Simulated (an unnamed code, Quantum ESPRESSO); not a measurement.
# OsRu in the Bh ordering: electron–phonon coupling with Quantum ESPRESSO, part 5 of 6

Each step names its level of theory.

So far, highest frequency, solved or plainly interpolated (cm⁻¹): step 4 (phonons and couplings with ph.x: Gaussian smearing of 0.2 eV) 257; step 6 (cutoff 476.199 eV) 258. The relaxed cell has a = 2.708, c = 4.283 Å (conventional setting).

The structure was built from a prototype and need not be the compound's stable phase.

## 7. Electron–phonon run: Gaussian smearing of 0.2 eV

The cheapest meshes give a first estimate and the cost of a run.

This step: DFT PBEsol, scalar-relativistic, plane waves, PAW (unnamed code).

File input.yaml:

```yaml
crystal:
  lattice:
    - [2.7084820546, 2.9052e-06, 0.0]
    - [-1.3542435433, 2.3456128124, 0.0]
    - [0.0, 0.0, 4.282519396]
  atoms:
    - { symbol: Os, position: [0.3333333333, 0.6666666667, 0.25] }
    - { symbol: Ru, position: [0.6666666667, 0.3333333333, 0.75] }
kpoints:
  mp_grid: { grid: [6, 6, 4] }
hamiltonian:
  xc: pbesol
scf:
  occupations: { method: gaussian, width: 0.2 }
output:
  eigenvalues: true
phonons:
  method: dfpt
  qmesh: [2, 2, 2]
  temperatures: { t_max: 1000, t_step: 50 }
  qpath:
    path:
      - [[0.0, 0.0, 0.0], [0.5, 0.0, 0.0], [0.33333333, 0.33333333, 0.0], [0.0, 0.0, 0.0], [0.0, 0.0, 0.5], [0.5, 0.0, 0.5], [0.33333333, 0.33333333, 0.5], [0.0, 0.0, 0.5]]
      - [[0.5, 0.0, 0.5], [0.5, 0.0, 0.0]]
      - [[0.33333333, 0.33333333, 0.5], [0.33333333, 0.33333333, 0.0]]
    npoints: 10
  electrical_resistivity:
    mesh: [12, 12, 8]
    temperatures: [20.0, 50.0, 77.0, 100.0, 150.0, 200.0, 300.0, 400.0, 600.0, 800.0]
  electron_occupations: "off"
```

The run is started by

```bash
dft run input.yaml --threads 4 --pin off --max-ram 8192MiB --backend cpu --events-out ev --progress --plain --runs-dir out
```

Numbers of over 12 decimals in the logs are rounded to 6 here.

Output:

```text
Warning: phonons: the dynamical matrix that this run interpolates holds no multipole term above the dipole-dipole one, and a site of this crystal is no centre of inversion, so its interpolated transverse optical and acoustic branches and sound speeds can stay off near Gamma, and the density of states and the thermodynamics with them. What a run solves at a wave vector of phonons.qpoints, Gamma apart, where the deck admits one, is free of this, and under fd what a larger phonons.supercell samples
[...]
Crystal: 2 atoms, lattice volume = 27.207 Å³
Basis set: ecut = 420 eV, 537 PW (Γ), exchange–correlation on 40×40×60 points (8 copies of the dense FFT grid, shifted against one another)
Bands: 20, of which v1, the nominal top of the filled ones, is band 16 counted from 1 (15 counted from 0)
Symmetry: 12 space group operations
k-points: 21 of 144 (time reversal used)
[...]
SCF iter   1: F=—  HF=-17067.542484 eV  |F-HF|=—  |Δ(HF+E_count)|=         —  Δρ=1.30e-2  dr2=3.33e-2  ethr=1.77e-3  ⟨swp⟩=4.9  Hψ=3616  notcnv=0  defer=3
automatic band count: the SCF goes on with 24 bands, as 20 were too few: they end inside the smearing window of the response
[...]
SCF iter   2: F=—  HF=-17067.539469 eV  |F-HF|=—  |Δ(HF+E_count)|=   3.02e-3  Δρ=6.85e-3  dr2=9.23e-3  ethr=1.04e-4  ⟨swp⟩=1.2  Hψ=676  notcnv=0  defer=3
[...]
SCF iter   8: F=-17067.538489 eV  HF=-17067.538489 eV  |F-HF|=1.82e-11  |Δ(HF+E_count)|=  1.46e-11  Δρ=2.73e-7  dr2=6.32e-12  ethr=1.00e-12  ⟨swp⟩=7.3  Hψ=2512  notcnv=0
SCF 1 converged in 8 iterations: F = -17067.538489 eV  dr2 = 6.32e-12
[...]
iter 1 solved again at ethr=1.16e-8 eV; its pass at ethr=3.10e-3 eV (dr2=3.71e-6 eV) is discarded
SCF iter   1: F=—  HF=-17067.538485 eV  |F-HF|=—  |Δ(HF+E_count)|=         —  Δρ=3.65e-7  dr2=4.28e-11  ethr=1.16e-8  ⟨swp⟩=3.1  Hψ=2957  notcnv=0
eigensolver tolerance schedule: the retry pair's looser diagonalisation over-reported the residual by 86570.79 of it (diagonalisation noise at 0.48 of the residual, at the tolerance the schedule requests for it); recorded, not acted on — ethr = c·dr2/N_el stays at c = 1.0e-1
[...]
SCF iter   2: F=—  HF=-17067.538489 eV  |F-HF|=—  |Δ(HF+E_count)|=   3.60e-6  Δρ=2.58e-7  dr2=1.50e-11  ethr=1.00e-12  ⟨swp⟩=3.0  Hψ=1028  notcnv=0
[...]
SCF iter   7: F=-17067.538489 eV  HF=-17067.538489 eV  |F-HF|=3.64e-12  |Δ(HF+E_count)|=  3.64e-12  Δρ=2.05e-9  dr2=1.50e-15  ethr=1.00e-12  ⟨swp⟩=1.0  Hψ=924  notcnv=0
SCF 2 converged in 7 iterations: F = -17067.538489 eV  dr2 = 1.50e-15
phonons: the bands overlap, so this run is a metal and interpolates without the dipole-dipole term. If the crystal is really an insulator or semiconductor, its LO-TO splitting is missing
NSCF: frozen V_eff on 21 k-points
[...]
DFPT response loops at q = (0, 0, 0) (fractional): preconditioner auto → Kerker (q_TF=auto, 2.803 Å⁻¹) (partly filled bands, converged f_vac=0.000); β = 1.00, the filter's whole step (`scf.mixing.beta` (0.50) is not read by the response loops under this deck's `scf.mixing.preconditioner`; to damp them name `kerker` or `kerker_dos`, under which they read `scf.mixing.beta`, and type it under 1.00, their step now; both keys bind the ground state too); Broyden in place of MSR1
[...]
Bands: 24, of which v1, the nominal top of the filled ones, is band 16 counted from 1 (15 counted from 0)
SCF iter   1: F=—  HF=-17067.542484 eV  |F-HF|=—  |Δ(HF+E_count)|=         —  Δρ=1.30e-2  dr2=3.33e-2  ethr=1.77e-3  ⟨swp⟩=4.9  Hψ=2042  notcnv=0  defer=3
[...]
SCF iter   8: F=-17067.538489 eV  HF=-17067.538489 eV  |F-HF|=7.28e-12  |Δ(HF+E_count)|=  1.46e-11  Δρ=2.73e-7  dr2=6.30e-12  ethr=1.00e-12  ⟨swp⟩=2.0  Hψ=1376  notcnv=0
SCF 3 converged in 8 iterations: F = -17067.538489 eV  dr2 = 6.30e-12
[...]
SCF converged after 8 iterations
Free energy (F): -17067.538489 eV
[...]
Internal energy: -17067.493046 eV  (E = F + TS)
E sigma→0 (E₀):  -17067.515768 eV
Entropy (-TS):   -0.045443 eV (-22.721 meV/atom)
Fermi energy:    25.289010 eV
[...]
--- Band table (eV; the first three rows and the last of 21) ---
  k-point 0: bands = [... 12 lower, 22.3609, 22.9496, 22.9496, 23.5203, 23.5203, 25.6327, 26.5306, 26.5306, ... 4 higher]
  k-point 1: bands = [... 12 lower, 22.0048, 22.5598, 22.5598, 23.7510, 24.3822, 24.3822, 26.5203, 26.5203, ... 4 higher]
  k-point 2: bands = [... 12 lower, 21.7887, 21.8652, 22.1284, 22.1284, 25.5254, 25.5254, 26.0350, 26.0350, ... 4 higher]
  k-point 20: bands = [... 12 lower, 21.6356, 22.1488, 23.6333, 23.8094, 26.3462, 26.6425, 33.1267, 33.9207, ... 4 higher]
--- Phonons (Γ-DFPT): 4 representative perturbations + reference (Σ response iterations 18) ---
  ASR residual: 2.599e-4 → 0.000e0 eV/Å²; symmetrization residual: 1.313e-7 eV/Å²
  ASR residual per site (eV/Å²): 5.24e-5 2.60e-4
  Γ frequencies (cm⁻¹): 0.00 0.00 0.00 167.47 167.47 226.95
--- Phonons (arbitrary-q DFPT): 4 irreducible q on the 2×2×2 mesh ---
  q = [0.0000, 0.0000, 0.0000] (star 1, of the zone-centre solve; hermiticity 2.10e-8, symmetrization 4.01e-9): -0.00 0.00 0.00 167.47 167.47 226.95
  q = [0.0000, 0.0000, -0.5000] (star 1, 4 solved perturbations in 162 linear systems a pass and spin channel, the states on 60 of 144 k-point pairs; hermiticity 4.67e-9, symmetrization 2.34e-9): 112.30 112.30 155.38 155.38 158.85 211.45
[...]
sum rule: each row above includes the acoustic sum rule's correction from the zone centre's row sums; it moved no ω² by more than (0.84 cm⁻¹)²
  mesh force constants: q→R imaginary residual 8.23e-18; ASR residual 2.599e-4 → 0.000e0 eV/Å²; symmetrization residual 1.243e-14 eV/Å²
  interpolated dispersion: 93 rows × 6 modes
  density of states and harmonic sums: on the 26×26×16 q-mesh, interpolated from the force constants of a 2×2×2 supercell (no non-analytic term)
  largest difference from the sums on the solved wave vectors: F 7.75e-2 eV, S 1.10e-4 and C_V 3.23e-5 eV/K
  zero-point energy: 0.060241 eV/cell   skipped modes (ω ≤ 0): 3   left out of the sums: 4.62e-5 of the cell's modes: C_V's classical limit lies that fraction below 3 k_B per atom; for a crystal, a wire or a layer, F and S can be off by more, and a phonons.interpolated_qmesh denser along its periods is the remedy for the sampling
--- Electrical resistivity: potentials and phonons of a 2×2×2 supercell ---
  scattering by harmonic phonons alone, with no dipole-dipole term; scattering by other electrons, impurities, surfaces and spin disorder is left out, and so is spin–orbit coupling
  the resistivity is that of a variational response, whose dependence on the energy is improved iteratively
  at the Fermi level of each mesh (of a tensor a third of its trace):
           mesh   spin    states/(eV spin)  plasma energy (eV)         λ      λ_tr    ħω_log (meV)
        12×12×8                     0.6768              8.1570    0.5568    0.5909          18.395
          6×6×4                     0.6404              8.1082    0.5160    0.5751          18.658
  resistivity on the deck's mesh, µΩ·cm:
     T (K)       trace/3  mesh converged            xx            yy            zz    lowest order   relaxation time
     20.00     3.9207e-3              no     4.1507e-3     4.1507e-3     3.4606e-3       7.9364e-3         5.4527e-3
     50.00     3.3299e-1              no     3.5708e-1     3.5708e-1     2.8481e-1       4.8194e-1         3.4514e-1
     77.00      1.1922e0              no      1.2923e0      1.2923e0     9.9200e-1        1.4407e0          1.1744e0
    100.00      2.1216e0              no      2.3079e0      2.3079e0      1.7490e0        2.3863e0          2.0529e0
    150.00      4.2073e0              no      4.5888e0      4.5888e0      3.4443e0        4.4674e0          4.0165e0
    200.00      6.1962e0             yes      6.7620e0      6.7620e0      5.0644e0        6.4786e0          5.8931e0
    300.00      9.9609e0              no      1.0869e1      1.0869e1      8.1448e0        1.0343e1          9.4532e0
    400.00      1.3600e1              no      1.4831e1      1.4831e1      1.1137e1        1.4103e1          1.2897e1
    600.00      2.0748e1              no      2.2595e1      2.2595e1      1.7053e1        2.1505e1          1.9660e1
    800.00      2.7814e1              no      3.0248e1      3.0248e1      2.2946e1        2.8827e1          2.6336e1
  mean free path at 20 K (of a tensor a third of its trace): 16629 nm by what each carries, 14037 by the Fermi surface alone
  Hall coefficient in a weak field at 20 K (a third of the trace): (none: it, or that of a finer mesh, parts from a neighbouring mesh's by over half of the finer one's) (as a tensor it moves by 62.1 % between the two finest meshes); by each state's relaxation time: 8.060e-11 m³/C; by a constant relaxation time: 5.802e-11 m³/C
[...]
the resistivity times a path that all electrons share, by the Fermi surface of the deck's mesh alone (a third of the trace): 5.526e-16 Ω·m²
  not converged in the mesh (λ; λ_tr; the resistivity at 20 K by 23.50 %; the resistivity at 50 K by 3.92 %; the resistivity at 77 K by 3.28 %; the resistivity at 100 K by 3.32 %; the resistivity at 150 K by 2.72 %; the resistivity at 300 K by 3.87 %; the resistivity at 400 K by 5.41 %; the resistivity at 600 K by 6.97 %; the resistivity at 800 K by 7.34 %): between neighbouring meshes, the two finest first, λ moves  [...]
  vibrations of 8 cells: unjudged by the run; compare a larger repeat
  the changes of the potential over all sites missed a rigid shift's by 0.00 % (the site terms' by 0.02 %)
  between the force constants' wavevectors the phonons are obtained by Fourier interpolation alone: phonons.electron_occupations is off
```

It took 44 s on 4 threads of Arm Neoverse V2, shared host; peak memory 0.61 GiB; 2.8 min of CPU time.

Reading the cycles: dr2 is the Hartree energy of the density residual (eV), the measure of convergence; HF is the Harris–Foulkes estimate of the energy, which meets the free energy F at convergence.

This step gave:

```
zero point energy                                                              : 0.06024 eV/cell
share of imaginary modes in the plain interpolation between solved wavevectors : 0
highest frequency, solved or plainly interpolated                              : 247.2 cm⁻¹
Debye temperature (second moment)                                              : 314 K
resistivity at 300 K                                                           : 9.961 μΩ cm, mean of the axes
coupling constant λ                                                            : 0.5568
density of states at the Fermi level                                           : 0.6768 states/eV a spin and cell
log mean phonon energy ħω_log                                                  : 18.4 meV
transport coupling constant λ_tr                                               : 0.6049, 0.6049, 0.563 (xx, yy, zz)
Drude plasma energy                                                            : 7.819, 7.819, 8.794 eV (xx, yy, zz)
resistivity times mean free path                                               : 6.033, 6.033, 4.514 × 10⁻¹⁶ Ω m² (xx, yy, zz)
second-moment phonon energy ħω₂                                                : 20.22 meV, from the broadened α²F curve
coupling λ by branch                                                           : 0.115, 0.0941, 0.117, 0.0777, 0.0707, 0.0825 (branches by rank of frequency)
```

Solved on the 2×2×2 mesh alone; all other wavevectors are interpolated. Phonon branches along the path, in cm⁻¹:

| point | branch 1 | branch 2 | branch 3 | branch 4 | branch 5 | branch 6 |
| --- | --- | --- | --- | --- | --- | --- |
| Γ | 0 | 0 | 0 | 168 | 168 | 227 |
| halfway | 80 | 91 | 109 | 190 | 190 | 206 |
| M | 112 | 122 | 154 | 186 | 209 | 211 |
| halfway | 121 | 122 | 153 | 186 | 207 | 217 |
| K | 120 | 132 | 153 | 187 | 208 | 222 |
| halfway | 93 | 101 | 119 | 193 | 197 | 200 |
| Γ | 0 | 0 | 0 | 168 | 168 | 227 |
| halfway | 74 | 74 | 104 | 164 | 164 | 223 |
| A | 112 | 112 | 155 | 155 | 159 | 211 |
| halfway | 123 | 127 | 127 | 176 | 214 | 218 |
| L | 114 | 132 | 135 | 194 | 228 | 247 |
| halfway | 109 | 123 | 148 | 206 | 227 | 244 |
| H | 104 | 120 | 156 | 220 | 226 | 240 |
| halfway | 121 | 122 | 134 | 185 | 220 | 220 |
| A | 112 | 112 | 155 | 155 | 159 | 211 |
| jump to L | 114 | 132 | 135 | 194 | 228 | 247 |
| halfway | 116 | 121 | 141 | 204 | 211 | 230 |
| M | 112 | 122 | 154 | 186 | 209 | 211 |
| jump to H | 104 | 120 | 156 | 220 | 226 | 240 |
| halfway | 110 | 132 | 144 | 211 | 221 | 226 |
| K | 120 | 132 | 153 | 187 | 208 | 222 |

The phonon branches as a text plot (rows in cm⁻¹):

```
    242 |                                *********       *   *
    232 |                     *         * ****    *       *   *
    221 |***       *****    ** ***    ****    *******    * * ****
    211 |   *  ********** **      *****      *   *  ***** *** ***
    201 |    ***        **                 **            ***   *
    191 |     *************          *  ***       *  *      *   *
    180 |  **              *        * **           ** *
    170 |**                 ****   *                 * *
    160 |                       ******         *      ***
    149 |      *********           *        *** **     *   **** *
    139 |     *         *        *  **   ***      *  **  **    *
    129 |    *     ***** *            *******      **    *    * *
    118 |      **********           ******** *********** ***** **
    108 |    *****       *      * **        ******     **   ***
     98 |     *           *      *
     88 |   **            *
     77 |   *             **    *
     67 |  **              *
     57 |  *               **
     46 | *                 *  *
     36 | *                 *  *
     26 |*                   *
     15 |*
      5 |                     *
         Γ      M    K        Γ   A       L    H       A|L M|H  K
```

The Eliashberg function α²F has structure finer than the step of the table below, so its rows give means over 1 meV, whole bins alone (the curve runs from 0.12 to 30.5 meV). Peaks (meV: height): α²F 14.0: 0.566, 15.4: 0.494, 17.4: 0.601, 23.8: 0.625, 26.0: 0.655, 27.2: 0.674; α²F tr 14.0: 0.627, 15.4: 0.535, 17.6: 0.709, 23.8: 0.678, 25.7: 0.757, 27.2: 0.767.

Table of Eliashberg function α²F by phonon energy; means over each step:

| phonon energy (meV) | α²F | α²F tr |
| --- | --- | --- |
| 2 | 5.8e-5 | 0 |
| 3 | 3.1e-4 | 6.3e-5 |
| 4 | 0.00136 | 2.4e-4 |
| 5 | 0.00334 | 8.1e-4 |
| 6 | 0.00563 | 0.00170 |
| 7 | 0.00887 | 0.00313 |
| 8 | 0.0130 | 0.00537 |
| 9 | 0.0187 | 0.00888 |
| 10 | 0.0282 | 0.0154 |
| 11 | 0.0432 | 0.0283 |
| 12 | 0.0711 | 0.0569 |
| 13 | 0.197 | 0.205 |
| 14 | 0.492 | 0.549 |
| 15 | 0.413 | 0.461 |
| 16 | 0.245 | 0.269 |
| 17 | 0.368 | 0.395 |
| 18 | 0.437 | 0.541 |
| 19 | 0.0827 | 0.108 |
| 20 | 0.0118 | 0.00796 |
| 21 | 0.0711 | 0.0365 |
| 22 | 0.101 | 0.0661 |
| 23 | 0.194 | 0.177 |
| 24 | 0.449 | 0.480 |
| 25 | 0.354 | 0.383 |
| 26 | 0.585 | 0.673 |
| 27 | 0.592 | 0.673 |
| 28 | 0.322 | 0.367 |
| 29 | 0.169 | 0.193 |
| 30 | 0.112 | 0.115 |

Resistivity, by row:

| T (K) | ρ_xx (μΩ cm) | ρ_yy | ρ_zz | ρ by Ziman's lowest order, mean | ρ by relaxation times, mean | within 2 % of the coarser mesh |
| --- | --- | --- | --- | --- | --- | --- |
| 20 | 0.004151 | 0.004151 | 0.003461 | 0.007936 | 0.005453 | no |
| 50 | 0.3571 | 0.3571 | 0.2848 | 0.4819 | 0.3451 | no |
| 77 | 1.292 | 1.292 | 0.992 | 1.441 | 1.174 | no |
| 100 | 2.308 | 2.308 | 1.749 | 2.386 | 2.053 | no |
| 150 | 4.589 | 4.589 | 3.444 | 4.467 | 4.016 | no |
| 200 | 6.762 | 6.762 | 5.064 | 6.479 | 5.893 | yes |
| 300 | 10.87 | 10.87 | 8.145 | 10.34 | 9.453 | no |
| 400 | 14.83 | 14.83 | 11.14 | 14.1 | 12.9 | no |
| 600 | 22.59 | 22.59 | 17.05 | 21.51 | 19.66 | no |
| 800 | 30.25 | 30.25 | 22.95 | 28.83 | 26.34 | no |

(Part 5 of 6 ends here.)

[Logs are printed without paths, hosts, clocks, repeated set-up lines and the standing remarks that a program may print on its own settings, such as how far it seeks lower states.]

[Hosts, paths, dates, database ids (printed as entryN), source tags and the programs' standing remarks are cut or masked in the printed files.]

[This study's Quantum ESPRESSO runs used version 7.5.]
